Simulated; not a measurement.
# Ge, the end x = 1 of the diamond Si-Ge line (64 atoms): from LDA to hybrid functionals, part 2 of 2

Aim: see how levels and forces of Ge, the end x = 1 of the diamond Si-Ge line (64 atoms) change from semilocal to hybrid functionals, and at what cost.

Kohn-Sham DFT, PBE, PAW (set soft_2), plane waves.

The cell: 64 Ge. The host structure and its lattice constant were typed by rule, without a check against the phase diagram. Only the Γ point is sampled, in a cell whose shortest periodic width is 12 Å.

So far. Step 6 (Functional PBEsol): Forces differ from the reference by 16 meV/Å r.m.s., 6.8 % of their size; the pressure by -2.5 GPa. Step 8 (Another setting: scf.eigensolver.kind = "davidson"): Forces differ from the reference by 0.004 meV/Å r.m.s., 0.0019 % of their size. It took 30 s and 10 cycles; the reference's time can't be set against it, since the two runs asked for unlike analyses.

**10. What the reference run shows (continued)**

Valence density in the ac plane at fractional y = 0.001, with atoms of Ge within 0.2 Å of it. It is the smooth field of the valence electrons, not physical close to the nuclei.

Ten steps, logarithmic in the rise over the least value, from '_' (0 e/Å³) to '@' (35 e/Å³), each cell a mean:
```
%%++::..__________________..--**%%++::..__________________..--##
--::..____________________....::::....____________________....::
________________________________________________________________
____________........________________________........____________
__________..::--==--..____________________..::====--..__________
__________..--%%@@**::..__________________..==%%@@**::..________
__________..--##%%++::..__________________..--##%%++::..________
__________....::::::..____________________....::::....__________
________________________________________________________________
....________________________........________________________....
==--..____________________..::====--..____________________..::==
@@**::..__________________..==%%@@**::..__________________..==%%
%%++::..__________________..--##%%++::..__________________..--##
::::..____________________....::::::..____________________....::
________________________________________________________________
____________........________________________........____________
__________..::====--..____________________..::====--..__________
__________..==%%@@**::..__________________..==%%@@**::..________
__________..--##%%++::..__________________..--##%%++::..________
__________....::::....____________________....::::....__________
________________________________________________________________
....________________________........__________________________..
==::..____________________..::==++--..____________________..::--
@@**::..__________________..==%%@@**::..__________________..==%%
```
Columns run along a (11.5 Å), rows up along c (11.5 Å). Atoms in or near the plane, at fractional coordinates: Ge at (0.00, 0.00), Ge at (0.25, 0.25), Ge at (0.00, 0.50), Ge at (0.25, 0.75), Ge at (0.50, 0.00), Ge at (0.75, 0.25), Ge at (0.50, 0.50), Ge at (0.75, 0.75).

Electrostatic potential energy in the ac plane at fractional y = 0.001, with atoms of Ge within 0.2 Å of it. With pseudopotentials it is smooth inside the atoms' cores, unlike the true potential.

Values in eV, 13 rows by 16 columns, each cell a mean:
```
-20   1  10  11  11  10   6 -14 -18   2  10  11  11  10   5 -16
  7   9   9   9   8   9   9   8   8   9   9   9   8   9   9   8
 11  10   6 -14 -19   2  10  11  11  10   6 -15 -18   3  10  11
 11  10   5 -21 -25  -1  10  11  11  10   4 -22 -25   0  10  11
 10   9   8   5   4   8  10  10  10   9   9   5   4   8   9  10
-10   5  10  11  11  10   7  -7 -10   5  10  11  11  10   7  -6
-28  -3  10  11  11  10   3 -24 -28  -2  10  11  11  10   4 -24
 -3   7  10  10  10  10   8  -1  -3   7  10  10  10  10   8  -1
 10  10   8   0  -2   7   9  10  10  10   8   1  -1   7   9  10
 11  10   4 -24 -28  -3  10  11  11  10   4 -24 -28  -2  10  11
 11  10   7  -7 -11   5  10  11  11  10   7  -8 -11   5  10  11
  5   8   9  10  10  10   9   5   4   8   9  10  10  10   9   6
-23   0  10  11  11  10   5 -20 -25  -2  10  11  11  10   5 -19
```
Columns run along a (11.5 Å; values clipped at the 3rd and 97th percentile), rows up along c (11.5 Å). Atoms in or near the plane, at fractional coordinates: Ge at (0.00, 0.00), Ge at (0.25, 0.25), Ge at (0.00, 0.50), Ge at (0.25, 0.75), Ge at (0.50, 0.00), Ge at (0.75, 0.25), Ge at (0.50, 0.50), Ge at (0.75, 0.75).

Löwdin charges run from +0.01 to +0.02 e, about a mean that is the spilled charge alone. Within 0.4 eV of the Fermi level the largest share is Ge p (62 % of the projected weight).

**11. Distances and neighbours**

Bonds and neighbours are counted at the geometry of the runs.

Density 5.05 g/cm³, 23.89 Å³ an atom.

Pair distribution function in bins of 0.2 Å:

```
r (Å)  total
 2.40   3.31
 2.60   2.79
 2.80   0.00
 3.00   0.00
 3.20   0.00
 3.40   0.00
 3.60   0.00
 3.80   0.00
 4.00   5.65
 4.20   1.21
 4.40   0.00
 4.60   0.10
 4.80   4.91
 5.00   0.00
 5.20   0.00
 5.40   0.00
 5.60   0.06
 5.80   1.65
 6.00   0.00
 6.20   2.32
 6.40   0.57
 6.60   0.00
 6.80   0.00
 7.00   4.27
 7.20   0.31
 7.40   2.00
 7.60   0.72
 7.80   0.00
```

Bonds by pair of elements; cutoffs follow the first minimum of g(r), held within bounds set by covalent radii, and pairs that aren't listed don't count as bonded:

```
pair A-B  cutoff (Å)  bonds  mean length (Å)  spread (Å)  shortest (Å)  B about A  A about B
   Ge-Ge        2.93    128             2.50       0.029          2.41          4          4
```

How many atoms have how many bonded neighbours:

```
element  mean   4
     Ge     4  64
```

Rings of the network by King's shortest-path rule, up to 12 atoms, one path for each pair of neighbours; H, halogens, alkali and alkaline-earth atoms are left out, and the last column divides by all other atoms, bonded or not:

```
ring size (atoms)  rings  per network atom
                6    128                 2
```

By these cutoffs all Ge atoms have 4 bonded neighbours. All rings counted have 6 atoms.

Local excerpt of 17 atoms (numbers count through the whole input) about Ge57, which bears the longest force; x, y, z are measured from there.

```
atom      x      y      z  distance (Å)  bonds  Löwdin charge (e)     Fx     Fy  Fz (eV/Å)
Ge57   0.00   0.00   0.00          0.00      4               0.02  -0.73  -0.30      -0.32
Ge58   1.32   1.43   1.42          2.41      4               0.02   0.63   0.12       0.28
Ge36   1.41  -1.42  -1.46          2.48      4               0.02  -0.44  -0.43      -0.07
Ge22  -1.52   1.38  -1.47          2.52      4               0.02   0.13   0.27       0.17
Ge16  -1.53  -1.44   1.41          2.53      4               0.02   0.29  -0.07       0.15
Ge63   2.77   2.86  -0.02          3.98      4               0.01   0.13   0.17       0.01
Ge61   2.82  -0.01   2.84          4.01      4               0.01  -0.19  -0.10      -0.03
Ge53   2.82  -0.02  -2.88          4.03      4               0.02  -0.10   0.27      -0.49
Ge47   2.81  -2.89  -0.06          4.03      4               0.02  -0.09  -0.25       0.06
Ge59  -0.09   2.85   2.86          4.03      4               0.02   0.10   0.13       0.15
Ge51  -0.07   2.86  -2.92          4.09      4               0.02  -0.22  -0.11       0.19
Ge43  -0.07  -2.92   2.87          4.09      4               0.02  -0.35   0.17      -0.24
Ge35  -0.10  -2.89  -2.92          4.11      4               0.02   0.07   0.22       0.28
Ge31  -2.95   2.87  -0.03          4.12      4               0.02   0.05  -0.24      -0.17
Ge29  -2.97  -0.04   2.88          4.14      4               0.02   0.30   0.12      -0.04
Ge15  -3.00  -2.86   0.00          4.15      4               0.02   0.23  -0.36      -0.09
Ge21  -2.97  -0.02  -2.91          4.16      4               0.01  -0.01  -0.15      -0.01
```

The column of bonds counts only the pairs Ge-Ge within 2.93 Å; other neighbours, such as metal atoms beside each other in a compound, aren't counted, and periodic images can show an atom twice.

**12. Outcome**

```json
{
 "free energy per atom": "-4294.8506 eV/atom",
 "density": "5.049 g/cm³",
 "pressure": "2.273 GPa",
 "r.m.s. force component": "0.2308 eV/Å",
 "wall time of the 6 DFT runs": "9 min"
}
```

In words: Of the numerical variants, scf.eigensolver.kind = "davidson" (0.0019 %) stays within 1 % of the reference. Among the changes of functional, dispersion, potentials or spin set against this reference, functional HSE06 moves the forces most, by 60 meV/Å r.m.s. (26 %).

Levels near the Fermi energy are neither full nor empty under the smearing, so no gap is quoted. By these cutoffs all Ge atoms have 4 bonded neighbours.

**Limits.** The geometry was built by rule, was displaced at random and isn't relaxed at this level: its force components are 0.23 eV/Å r.m.s. The pressure of 2.3 GPa belongs to a cell and atoms that aren't relaxed at this level.

Wall times in the study that this comes from, which may hold more runs than are used here (SCF and DOS, Ge, 64 atoms, k-mesh 1×1×1), all on 4 threads of Intel Xeon 6975P-C (Granite Rapids), shared host:

| level | cutoff | runs | wall time |
| --- | --- | --- | --- |
| PBE | 420 eV | 2 | 17 to 30 s each |
| HSE06 | 420 eV | 1 | 6.9 min |
| r2SCAN | 500 eV | 1 | 49 s |
| LDA | 420 eV | 1 | 16 s |
| PBEsol | 420 eV | 1 | 18 s |

[Logs are printed without paths, hosts, clocks, repeated set-up lines and the standing remarks that a program may print on its own settings, such as how far it seeks lower states.]

[Hosts, paths, dates, database ids (printed as entryN), source tags and the programs' standing remarks are cut or masked in the printed files.]
